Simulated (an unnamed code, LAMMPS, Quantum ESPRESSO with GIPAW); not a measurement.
# From local structure to NMR parameters in P4AlNa3Li3F9O10

The model is a fluorophosphate glass of 30 atoms, P4AlNa3Li3F9O10, relaxed by DFT.

```
P Al Na Li F O
1.0
     6.90298    0.07678    0.25833
     0.07678    8.03533    0.10037
     0.25833    0.10037    7.59848
P Al Na Li F O
4 1 3 3 9 10
Direct
  0.46668 0.88847 0.40423
  0.34726 0.41156 0.42929
  0.17395 0.69323 0.64527
  0.76728 0.80164 0.63103
  0.68644 0.18950 0.56649
  0.75324 0.73721 0.08446
  0.40131 0.04439 0.99864
  0.56246 0.44859 0.84536
  0.92756 0.07023 0.85479
  0.86317 0.22336 0.13845
  0.01700 0.39251 0.87232
  0.09996 0.81936 0.81282
  0.36448 0.37357 0.22806
  0.51407 0.17818 0.75720
  0.84364 0.29822 0.70579
  0.75531 0.02589 0.04338
  0.20348 0.27768 0.50019
  0.84411 0.21614 0.37709
  0.81156 0.45154 0.03685
  0.10031 0.19177 0.97393
  0.96309 0.70079 0.56628
  0.23020 0.54843 0.76200
  0.30760 0.84371 0.56773
  0.81351 0.98498 0.63840
  0.24590 0.58119 0.43721
  0.51294 0.06723 0.43309
  0.66583 0.72094 0.78936
  0.65354 0.77288 0.45479
  0.41458 0.83979 0.22684
  0.54108 0.39378 0.50348
```

Atoms are numbered through the whole cell, in this order.

```csv
atom,surroundings,further,mean bond (Å),bridge angle (°)
P1,Q3,"O4; next 1 Al, 2 P",1.565,134
P2,Q2,"F2O2; next 1 Al, 1 P",1.529,127
P3,P[5],FO4; next 3 P,1.659,132
P4,Q3,"O4; next 1 Al, 2 P",1.562,129
Na6,Na[5],F2O3,2.513,-
Na7,Na[4],F3O,2.363,-
Na8,Na[6],F3O3,2.442,-
F12,non-bridging P-F,near 1 Li,1.692,-
F13,non-bridging P-F,-,1.564,-
F14,non-bridging Al-F,near 2 Na,1.811,-
F15,non-bridging Al-F,"near 2 Li, 1 Na",1.821,-
F16,free F,"near 2 Li, 2 Na",2.150,-
F17,non-bridging P-F,-,1.541,-
F18,non-bridging Al-F,near 1 Li,1.754,-
F19,free F,"near 2 Li, 2 Na",2.145,-
F20,free F,"near 3 Li, 1 Na",2.029,-
```

Q: Estimate the NMR parameters of these atoms (PBE; GIPAW shieldings, PAW field gradients).

Shifts follow from reference lines fitted to measured solids with this functional and these files. 23Na: δ = (558.5 − σ) / 1.367, zero at aqueous Na+, fitted to 5 measured sites in Na2S, Na2Si2O5, NaCl, NaF and NaOH, with a scatter of 2.9 ppm (standard error over the points kept). Those crystals were relaxed in atoms and cell by the unnamed code on the PAW set used for this model (soft_1). The σ that goes into the line is σ_iso plus the shape term of a spherical sample, 6.2 ppm here. No line is used for 19F: its fit to 4 measured sites scatters by 11 ppm, over our bar. Of the shifts, all of 23Na (fitted from 7.17 to 49.8 ppm) lie beyond the fitted range, where the error can exceed the scatter.

σ_iso holds no macroscopic shape term. C_Q is for 23Na.

```csv
atom,σ_iso (ppm),span (ppm),δ_iso (ppm),C_Q (MHz),η_Q
P1,308.6,286.6,-,-,-
P2,293.4,184.0,-,-,-
P3,353.4,353.1,-,-,-
P4,300.4,249.1,-,-,-
Na6,565.2,35.2,-9.5,-4.01,0.65
Na7,563.6,38.8,-8.3,5.07,0.50
Na8,557.7,25.5,-4.0,3.50,0.31
F12,171.9,211.4,-,-,-
F13,230.9,180.7,-,-,-
F14,328.4,59.3,-,-,-
F15,339.8,51.5,-,-,-
F16,372.1,30.6,-,-,-
F17,203.7,170.3,-,-,-
F18,335.7,71.8,-,-,-
F19,389.9,22.0,-,-,-
F20,382.6,40.7,-,-,-
```

The mean 31P shift (read from the shieldings) (their first shells also differ in F and O) falls with the number of bridging anions, by 11 ppm per bridge from Q2 to Q3, the order on which Qn assignments rest, though with so few atoms angles weigh in as well. The shares of structural units belong to this one small cell, cooled at 10 K/ps, and are not those of a real glass; strain and the lack of motion tend to raise C_Q of tetrahedral and modifier sites. The k mesh (2×2×2, shifted) is coarse and was not converged for this cell.

Measured cost of this study's runs, whether or not they are used above (PBE, Na3Li3AlP4O10F9, 30 atoms, k-mesh 2×2×2), on shared hosts:

| program | run | cutoff | hardware | wall time |
| --- | --- | --- | --- | --- |
| unnamed code | SCF and fields at the nuclei | 420 eV | 4 threads of Arm Neoverse V1 | 15 s |

Each time is that of one step. Some steps read the files of earlier runs, which need not all be listed here.

[Logs are printed without paths, hosts, clocks, repeated set-up lines and the standing remarks that a program may print on its own settings, such as how far it seeks lower states.]

[Hosts, paths, dates, database ids (printed as entryN), source tags and the programs' standing remarks are cut or masked in the printed files.]

[Where a shifted k mesh is named, it is that of the shielding runs; field gradients and relaxations by the unnamed code can have run on the unshifted mesh.]

[This study's Quantum ESPRESSO runs used a patched development version (8.0dev).]
